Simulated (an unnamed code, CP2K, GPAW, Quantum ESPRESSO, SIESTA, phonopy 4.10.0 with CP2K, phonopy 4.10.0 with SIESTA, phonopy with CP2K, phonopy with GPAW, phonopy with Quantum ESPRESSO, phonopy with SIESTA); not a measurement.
# PbC (F-43m): zone-centre modes from displaced atoms, part 2 of 3

Is this structure of PbC (F-43m) stable at the zone centre, and do the programs agree?

Quantum ESPRESSO 7.5; DFT LDA, scalar-relativistic, plane waves, JTH PAW pseudopotentials (first level; the others are named where they enter).

So far, highest optical zone-centre mode (no LO-TO term) (cm⁻¹): step 5 (from forces to phonons, Quantum ESPRESSO LDA (own cell)) 479.

The structure was built from a prototype and need not be the compound's stable phase.

### Step 8. From forces to phonons, SIESTA LDA SZP (own cell)

Level of this step: DFT LDA, numerical atomic orbitals (SZP), PseudoDojo norm-conserving pseudopotentials converted to PSML (phonopy 4.10.0 with SIESTA).

phonons.py

```python
import numpy as np
import phonopy

ph = phonopy.load('phonopy_disp.yaml', produce_fc=False, is_nac=False)
f = np.load('forces.npy')
ph.forces = f - f.mean(axis=1, keepdims=True)
ph.produce_force_constants()
ph.symmetrize_force_constants()
ph.run_qpoints([[0, 0, 0]])
print('THz', np.round(ph.qpoints.frequencies[0], 3))
ph.set_irreps([0, 0, 0], degeneracy_tolerance=0.05)
ph.show_irreps()
```

Command:

```console
$ python phonons.py
```

Log:

```text
THz [-0.     0.     0.    15.187 15.187 15.187]

-------------------------------
  Irreducible representations
-------------------------------
q-point: [0. 0. 0.]
Point group: -43m
Point group at q-point: -43m

Original rotation matrices:

     1         2         3         4         5         6
 --------  --------  --------  --------  --------  --------
  1  0  0   0  1  0   0  0  1  -1 -1 -1  -1 -1 -1   1  0  0
  0  1  0   0  0  1  -1 -1 -1   1  0  0   0  0  1  -1 -1 -1
  0  0  1  -1 -1 -1   1  0  0   0  1  0   0  1  0   0  0  1

     7         8         9        10        11        12
 --------  --------  --------  --------  --------  --------
  0  1  0   0  0  1  -1 -1 -1   1  0  0   0  1  0   0  0  1
  1  0  0   0  1  0   1  0  0   0  1  0   0  0  1  -1 -1 -1
 -1 -1 -1   1  0  0   0  0  1  -1 -1 -1   1  0  0   0  1  0

    13        14        15        16        17        18
 --------  --------  --------  --------  --------  --------
  1  0  0   0  1  0   0  0  1  -1 -1 -1   0  1  0   0  0  1
 -1 -1 -1   1  0  0   0  1  0   0  0  1  -1 -1 -1   1  0  0
  0  1  0   0  0  1  -1 -1 -1   1  0  0   0  0  1  -1 -1 -1

    19        20        21        22        23        24
 --------  --------  --------  --------  --------  --------
 -1 -1 -1   1  0  0   0  0  1  -1 -1 -1   1  0  0   0  1  0
  0  1  0   0  0  1   1  0  0   0  1  0   0  0  1  -1 -1 -1
  1  0  0   0  1  0   0  1  0   0  0  1  -1 -1 -1   1  0  0

Transformation matrix:

 0.000  0.500  0.500
-0.500 -0.500  0.000
 0.500  0.000  0.500

Rotation matrices after transformation matrix:

     E        S4        C2        S4        C2        sgd
 --------  --------  --------  --------  --------  --------
  1  0  0   0  1  0  -1  0  0   0 -1  0   1  0  0   0  1  0
  0  1  0  -1  0  0   0 -1  0   1  0  0   0 -1  0   1  0  0
  0  0  1   0  0 -1   0  0  1   0  0 -1   0  0 -1   0  0  1

    C2        sgd       C3        sgd       C3        S4
 --------  --------  --------  --------  --------  --------
 -1  0  0   0 -1  0   0  0  1   0  0 -1   0  0  1   0  0 -1
  0  1  0  -1  0  0   1  0  0   0  1  0  -1  0  0   0 -1  0
  0  0 -1   0  0  1   0  1  0  -1  0  0   0 -1  0   1  0  0

    C3        sgd       C3        S4        C3        S4
 --------  --------  --------  --------  --------  --------
  0  0 -1   0  0  1   0  0 -1   0  0  1   0  1  0  -1  0  0
  1  0  0   0  1  0  -1  0  0   0 -1  0   0  0  1   0  0 -1
  0 -1  0   1  0  0   0  1  0  -1  0  0   1  0  0   0  1  0

    C3        sgd       C3        sgd       C3        S4
 --------  --------  --------  --------  --------  --------
  0 -1  0   1  0  0   0 -1  0   1  0  0   0  1  0  -1  0  0
  0  0  1   0  0 -1   0  0 -1   0  0  1   0  0 -1   0  0  1
 -1  0  0   0 -1  0   1  0  0   0  1  0  -1  0  0   0 -1  0

Character table:

  1 (  -0.000): T2
    ( 3,   0.0) ( 1, 180.0) ( 1, 180.0) ( 1, 180.0) ( 1, 180.0) ( 1,   0.0)
    ( 1, 180.0) ( 1,   0.0) ( 0,   0.0) ( 1,   0.0) ( 0,   0.0) ( 1, 180.0)
    ( 0,   0.0) ( 1,   0.0) ( 0,   0.0) ( 1, 180.0) ( 0,   0.0) ( 1, 180.0)
    ( 0,   0.0) ( 1,   0.0) ( 0,   0.0) ( 1,   0.0) ( 0,   0.0) ( 1, 180.0)

  4 (  15.187): T2
    ( 3,   0.0) ( 1, 180.0) ( 1, 180.0) ( 1, 180.0) ( 1, 180.0) ( 1,   0.0)
    ( 1, 180.0) ( 1,   0.0) ( 0,   0.0) ( 1,   0.0) ( 0,   0.0) ( 1, 180.0)
    ( 0,   0.0) ( 1,   0.0) ( 0,   0.0) ( 1, 180.0) ( 0,   0.0) ( 1, 180.0)
    ( 0,   0.0) ( 1,   0.0) ( 0,   0.0) ( 1,   0.0) ( 0,   0.0) ( 1, 180.0)
```

Numbers from this step:

| Item | Value |
| --- | --- |
| highest optical zone-centre mode (no LO-TO term) | 506.6 cm⁻¹ |
| lowest optical zone-centre mode | 506.6 cm⁻¹ |

No LO-TO term; unit eigenvectors of the mass-weighted matrix. The modes at Γ (shares of kinetic energy by element, %):

| mode | frequency (cm⁻¹) | symmetry | Pb % | C % |
| --- | --- | --- | --- | --- |
| 1 | 0.0 | T2 | 95 | 5 |
| 2 | 0.0 | T2 | 95 | 5 |
| 3 | 0.0 | T2 | 95 | 5 |
| 4 | 506.6 | T2 | 5 | 95 |
| 5 | 506.6 | T2 | 5 | 95 |
| 6 | 506.6 | T2 | 5 | 95 |

The highest optical mode goes from 479 cm⁻¹ in the first level to 507 cm⁻¹, in a cell 2.8 % larger.

### Step 9. Side by side: Quantum ESPRESSO LDA JTH PAW 50 (own cell) and SIESTA LDA SZP (own cell)

Both runs label their modes, so like is set beside like.

Worked out from the results:

| Property | Result |
| --- | --- |
| root-mean-square difference | 27.35 cm⁻¹ |
| largest difference | 27.35 cm⁻¹ |

Optical modes, paired by symmetry label. Frequencies side by side, by row:

| q (reciprocal lattice) | mode | Quantum ESPRESSO LDA JTH PAW 50 (own cell) (cm⁻¹) | SIESTA LDA SZP (own cell) (cm⁻¹) |
| --- | --- | --- | --- |
| 0 0 0 | 4 | 479.2 | 506.6 |
| 0 0 0 | 5 | 479.2 | 506.6 |
| 0 0 0 | 6 | 479.2 | 506.6 |

The largest difference on the solved modes is 27.4 cm⁻¹, 5.7 % of the first level's highest frequency, on a mode that goes from 479 to 507 cm⁻¹.

### Step 10. The level's own cell, CP2K LDA DZVP-MOLOPT-SR-GTH

A level has its own equilibrium cell, which is sought here; levels that aren't relaxed below take the first one's cell. Gaussian orbitals (DZVP-MOLOPT-SR-GTH) carry the states and a plane-wave grid the density; both limit the forces.

This step: DFT LDA, Gaussian and plane waves, DZVP-MOLOPT-SR-GTH basis, GTH pseudopotentials (CP2K 2026.2).

relax.py

```python
import os
import numpy as np
from ase.io import read, write
from ase.units import Rydberg
from ase.calculators.cp2k import CP2K
from ase.constraints import FixSymmetry
from ase.optimize import BFGS
from ase.filters import FrechetCellFilter

INP = '''&FORCE_EVAL
 &DFT
  &XC
   &XC_FUNCTIONAL PADE
   &END
  &END
  &MGRID
   REL_CUTOFF 60
  &END
  &QS
   EPS_DEFAULT 1E-12
  &END
  &KPOINTS
   SCHEME MONKHORST-PACK 14 14 14
   GAMMA_CENTERED T
  &END
  &SCF
   EPS_SCF 2E-8
   SCF_GUESS ATOMIC
   ADDED_MOS 8
   &DIAGONALIZATION
   &END
   &MIXING
    METHOD BROYDEN_MIXING
    ALPHA 0.2
    NBUFFER 10
   &END
   &SMEAR
    METHOD FERMI_DIRAC
    ELECTRONIC_TEMPERATURE 1160
   &END
  &END
 &END
&END'''

def calculator(label):
    return CP2K(command='mpirun -n 4 cp2k.psmp -s', label=label, xc=None, basis_set='DZVP-MOLOPT-SR-GTH', basis_set_file='BASIS_MOLOPT',
                potential_file='GTH_POTENTIALS', pseudo_potential='GTH-PADE', cutoff=800 * Rydberg, max_scf=200,
                stress_tensor=True, print_level='MEDIUM', inp=INP)

atoms = read('POSCAR')
atoms.set_constraint(FixSymmetry(atoms, symprec=1e-3))
atoms.calc = calculator('relax')
opt = BFGS(FrechetCellFilter(atoms), trajectory='relax.traj')
if not opt.run(fmax=0.002, steps=80):
    raise RuntimeError('relaxation not converged')
print('cell', atoms.cell.cellpar().round(4), 'volume per atom', round(atoms.get_volume() / len(atoms), 4))
```

POSCAR

```
Pb C 
 1.0000000000000000
     0.0000000000000000    2.6141411000000008    2.6141410999999999
     2.6141410999999999    0.0000000000000000    2.6141411000000003
     2.6141410999999999    2.6141411000000008    0.0000000000000000
 Pb  C  
   1   1
Direct
  0.0000000000000000  0.0000000000000000  0.0000000000000000
  0.2500000000000000  0.2500000000000000  0.2499999999999999
```

Command:

```console
$ python relax.py
```

Log:

```text
[clock times left out]
Step          Energy          fmax
BFGS:    0     -251.910174        0.575615
BFGS:    1     -251.922768        0.444579
BFGS:    2     -251.940261        0.036168
BFGS:    3     -251.940369        0.002039
BFGS:    4     -251.940369        0.000009
cell [ 3.6344  3.6344  3.6344 60.     60.     60.    ] volume per atom 16.9727
```

The steps of the relaxation:

| step | energy less that of the first step (eV) | volume (Å³) |
| --- | --- | --- |
| 1 | 0.0000 | 35.73 |
| 2 | -0.0126 | 35.29 |
| 3 | -0.0301 | 33.84 |
| 4 | -0.0302 | 33.95 |
| 5 | -0.0302 | 33.95 |

| conventional cell, symmetrised | before | after | change |
| --- | --- | --- | --- |
| a (Å) | 5.228 | 5.140 | -1.7 % |
| b (Å) | 5.228 | 5.140 | -1.7 % |
| c (Å) | 5.228 | 5.140 | -1.7 % |
| volume (Å³/atom) | 17.86 | 16.97 | -5.0 % |

Final coordinates:

```
CELL_PARAMETERS angstrom
0.00000 2.56990 2.56990
2.56990 0.00000 2.56990
2.56990 2.56990 0.00000
ATOMIC_POSITIONS crystal
Pb 0.00000 0.00000 0.00000
C 0.25000 0.25000 0.25000
```

Numbers from this step:

```
volume per atom : 16.97 Å³
```

Its volume is 5.0 % below that of the first level, more than one functional should allow: the basis or the potentials of one of the two are at fault.

### Step 11. Displaced cells, CP2K LDA DZVP-MOLOPT-SR-GTH (own cell)

forces.py

```python
import os
import numpy as np
from ase.io import read, write
from ase.units import Rydberg
from ase.calculators.cp2k import CP2K
from glob import glob

INP = '''&FORCE_EVAL
 &DFT
  &XC
   &XC_FUNCTIONAL PADE
   &END
  &END
  &MGRID
   REL_CUTOFF 60
  &END
  &QS
   EPS_DEFAULT 1E-12
  &END
  &KPOINTS
   SCHEME MONKHORST-PACK 14 14 14
   GAMMA_CENTERED T
  &END
  &SCF
   EPS_SCF 2E-8
   SCF_GUESS ATOMIC
   ADDED_MOS 8
   &DIAGONALIZATION
   &END
   &MIXING
    METHOD BROYDEN_MIXING
    ALPHA 0.2
    NBUFFER 10
   &END
   &SMEAR
    METHOD FERMI_DIRAC
    ELECTRONIC_TEMPERATURE 1160
   &END
  &END
 &END
&END'''

def calculator(label):
    return CP2K(command='mpirun -n 4 cp2k.psmp -s', label=label, xc=None, basis_set='DZVP-MOLOPT-SR-GTH', basis_set_file='BASIS_MOLOPT',
                potential_file='GTH_POTENTIALS', pseudo_potential='GTH-PADE', cutoff=800 * Rydberg, max_scf=200,
                stress_tensor=False, print_level='MEDIUM', inp=INP)

forces = []
for name in sorted(glob('POSCAR-*')):
    atoms = read(name, format='vasp')
    atoms.calc = calculator(name.replace('POSCAR', 'disp'))
    forces.append(atoms.get_forces())
    print(name, 'energy', round(atoms.get_potential_energy(), 6), 'eV  largest force', round(float(abs(forces[-1]).max()), 5), 'eV/A', flush=True)
    atoms.calc.close()
np.save('forces.npy', np.array(forces))
```

POSCAR

```
Pb C 
 1.0000000000000000
     0.0000000000000000    2.5699023000000003    2.5699023000000003
     2.5699022999999999    0.0000000000000000    2.5699022999999999
     2.5699022999999999    2.5699023000000003    0.0000000000000000
 Pb  C  
   1   1
Direct
  0.0000000000000000  0.0000000000000000 -0.0000000000000000
  0.2500000000000000  0.2500000000000000  0.2500000000000000
```

displace.py

```python
import phonopy
from phonopy.interface.calculator import read_crystal_structure, write_supercells_with_displacements

cell, info = read_crystal_structure('POSCAR', interface_mode='vasp')
ph = phonopy.Phonopy(cell, supercell_matrix=[1, 1, 1], primitive_matrix='P')
ph.generate_displacements(distance=0.02)
write_supercells_with_displacements('vasp', ph.supercell, ph.supercells_with_displacements)
ph.save('phonopy_disp.yaml')
print(len(ph.supercells_with_displacements), 'displaced supercells of', len(ph.supercell), 'atoms')
```

Command:

```console
$ python displace.py
$ python forces.py
```

Log:

```text
POSCAR-001 energy -251.938091 eV  largest force 0.16111 eV/A
POSCAR-002 energy -251.938087 eV  largest force 0.16123 eV/A
```

Worked out from the results:

| Quantity | Value |
| --- | --- |
| net force left over, by displaced cell | 0, 1.20e-4 eV/Å |

The largest force component is 0.16 eV/Å.

### Step 12. From forces to phonons, CP2K LDA DZVP-MOLOPT-SR-GTH (own cell)

phonons.py is that of step 8.

Command:

```console
$ python phonons.py
```

Log:

```text
THz [-0.     0.     0.    15.662 15.662 15.662]

-------------------------------
  Irreducible representations
-------------------------------
q-point: [0. 0. 0.]
Point group: -43m
Point group at q-point: -43m

Original rotation matrices:

     1         2         3         4         5         6
 --------  --------  --------  --------  --------  --------
  1  0  0   0  1  0   0  0  1  -1 -1 -1  -1 -1 -1   1  0  0
  0  1  0   0  0  1  -1 -1 -1   1  0  0   0  0  1  -1 -1 -1
  0  0  1  -1 -1 -1   1  0  0   0  1  0   0  1  0   0  0  1

     7         8         9        10        11        12
 --------  --------  --------  --------  --------  --------
[...]
13        14        15        16        17        18
 --------  --------  --------  --------  --------  --------
[...]
19        20        21        22        23        24
[...]
Transformation matrix:

 0.000  0.500  0.500
-0.500 -0.500  0.000
 0.500  0.000  0.500

Rotation matrices after transformation matrix:

     E        S4        C2        S4        C2        sgd
[...]
C2        sgd       C3        sgd       C3        S4
[...]
C3        sgd       C3        S4        C3        S4
 --------  --------  --------  --------  --------  --------
[...]
C3        sgd       C3        sgd       C3        S4
 --------  --------  --------  --------  --------  --------
[...]
0  0  1   0  0 -1   0  0 -1   0  0  1   0  0 -1   0  0  1
 -1  0  0   0 -1  0   1  0  0   0  1  0  -1  0  0   0 -1  0

Character table:

  1 (  -0.000): T2
    ( 3,   0.0) ( 1, 180.0) ( 1, 180.0) ( 1, 180.0) ( 1, 180.0) ( 1,   0.0)
    ( 1, 180.0) ( 1,   0.0) ( 0,   0.0) ( 1,   0.0) ( 0,   0.0) ( 1, 180.0)
    ( 0,   0.0) ( 1,   0.0) ( 0,   0.0) ( 1, 180.0) ( 0,   0.0) ( 1, 180.0)
[...]
4 (  15.662): T2
[...]
( 0,   0.0) ( 1,   0.0) ( 0,   0.0) ( 1, 180.0) ( 0,   0.0) ( 1, 180.0)
    ( 0,   0.0) ( 1,   0.0) ( 0,   0.0) ( 1,   0.0) ( 0,   0.0) ( 1, 180.0)
```

Numbers from this step:

| Property | Result |
| --- | --- |
| highest optical zone-centre mode (no LO-TO term) | 522.4 cm⁻¹ |
| lowest optical zone-centre mode | 522.4 cm⁻¹ |

No LO-TO term; unit eigenvectors of the mass-weighted matrix. The modes at Γ (shares of kinetic energy by element, %):

| mode | frequency (cm⁻¹) | symmetry | Pb % | C % |
| --- | --- | --- | --- | --- |
| 1 | 0.0 | T2 | 95 | 5 |
| 2 | 0.0 | T2 | 95 | 5 |
| 3 | 0.0 | T2 | 95 | 5 |
| 4 | 522.4 | T2 | 5 | 95 |
| 5 | 522.4 | T2 | 5 | 95 |
| 6 | 522.4 | T2 | 5 | 95 |

The highest optical mode goes from 479 cm⁻¹ in the first level to 522 cm⁻¹, in a cell 5.0 % smaller, which alone would push it that way.

### Step 13. Side by side: Quantum ESPRESSO LDA JTH PAW 50 (own cell) and CP2K LDA DZVP-MOLOPT-SR-GTH 800 (own cell)

Worked out from the results:

| Quantity | Value |
| --- | --- |
| root-mean-square difference | 43.18 cm⁻¹ |
| largest difference | 43.18 cm⁻¹ |

Optical modes, paired by symmetry label. Frequencies side by side, by row:

| q (reciprocal lattice) | mode | Quantum ESPRESSO LDA JTH PAW 50 (own cell) (cm⁻¹) | CP2K LDA DZVP-MOLOPT-SR-GTH 800 (own cell) (cm⁻¹) |
| --- | --- | --- | --- |
| 0 0 0 | 4 | 479.2 | 522.4 |
| 0 0 0 | 5 | 479.2 | 522.4 |
| 0 0 0 | 6 | 479.2 | 522.4 |

The largest difference on the solved modes is 43.2 cm⁻¹, 9.0 % of the first level's highest frequency, on a mode that goes from 479 to 522 cm⁻¹. With one functional a miss of this size is no scatter between programs: it points to the atomic-orbital basis or the pseudopotentials of the second run.

(Continued in part 3 of 3.)

[Host names and launcher messages were left out of these logs when they were recorded.]

[Logs are printed without paths, hosts, clocks, repeated set-up lines and the standing remarks that a program may print on its own settings, such as how far it seeks lower states.]

[Hosts, paths, dates, database ids (printed as entryN), source tags and the programs' standing remarks are cut or masked in the printed files.]
